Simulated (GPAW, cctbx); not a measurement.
# BaTiO3: what bonding does to one electron reflection, worked out

BaTiO3, Pm-3m (no. 221), a = 4.0322 Å, b = 4.0322 Å, c = 4.0322 Å, α = 90.00°, β = 90.00°, γ = 90.00°.

| atom | mult. | x | y | z |
| --- | --- | --- | --- | --- |
| Ba1 | 1 | 0 | 0 | 0 |
| Ti1 | 1 | 1/2 | 1/2 | 1/2 |
| O1 | 3 | 0 | 1/2 | 1/2 |

The structure was built from the perovskite structure type, with a starting volume within about 10 % of a database entry's, and then relaxed; it need not be the stable form.

A DFT run (GPAW, PBE, 550 eV, 5×5×5 k-points, Fermi–Dirac width 0.05 eV) gives the static X-ray structure factor of 111 as 45.093 e for the conventional cell; superposed free atoms give 44.133 e. **Problem.** Find the Fourier component V of the crystal potential and the two-beam extinction distance at 80 kV in both cases.

**1. Geometry**

The cell volume is Ω = 65.56 Å³ and d(111) = 2.3280 Å, so g = 1/d = 0.4296 Å⁻¹.

**2. The nuclei**

Electrons feel nuclei as well as electrons, so the nuclear charges are summed with the same phases.

Phase sums Σ exp(2πi h·x), turned so that the total is real and positive: Ba +1.000, Ti -1.000, O +3.000. Then F_Z = 56 × (+1.000) + 22 × (-1.000) + 8 × (+3.000) = 58.00 e. The electron term has the same sign for this reflection.

**3. Mott–Bethe**

Poisson's equation, term by term, gives V = (e/4πε₀)(F_Z − F)/(πΩg²), with e/4πε₀ = 14.3996 V Å.

The prefactor is 14.3996 × 2.3280²/(π × 65.56) = 0.37892 V per electron. Free atoms: (58.00 − 44.133) × 0.37892 = 5.255 V. Crystal: (58.00 − 45.093) × 0.37892 = 4.891 V. F changes by +2.18 % and V by -6.9 %: the same 0.96 e is measured against F_Z − F = 13.9 e in place of F = 44.1 e.

**4. Extinction distance**

In the two-beam case ξ = 1/(λU) with U = 2γm₀eV/h², that is ξ = 150.41 V Å²/(γλV).

At 80 kV, λ = 0.04176 Å and γ = 1.1566. Free atoms: ξ = 593 Å. Crystal: ξ = 637 Å. The thickness fringes go as sin²(πt/ξ), so the two patterns slip by a quarter of a period when t|1/ξ₁ − 1/ξ₀| = 1/4, at t ≈ 214 nm. Thermal motion, absorption and many-beam coupling, left out here, change a real pattern.

**5. Answer**

V(111) is 4.89 V against 5.25 V, and ξ is 637 against 593 Å. Limits: static atoms, two beams; no Hubbard U on Ti.

Run times and hardware (BaTiO3), on shared hosts:

| program | run | level | atoms | k-mesh | cutoff | hardware | wall time |
| --- | --- | --- | --- | --- | --- | --- | --- |
| GPAW | relaxation | PBE | 5 | 4×4×4 | 900 eV | 4 MPI ranks of Arm Neoverse V2 | 23 s |
| GPAW | SCF and density | PBE | 5 | 5×5×5 | 550 eV | 4 MPI ranks of Arm Neoverse V2 | 6.9 s |
| cctbx | structure factors | – | – | – | – | 1 thread of Arm Neoverse V2 | 0.23 s |

Each time is that of one step. Some steps read the files of earlier runs, which need not all be listed here.
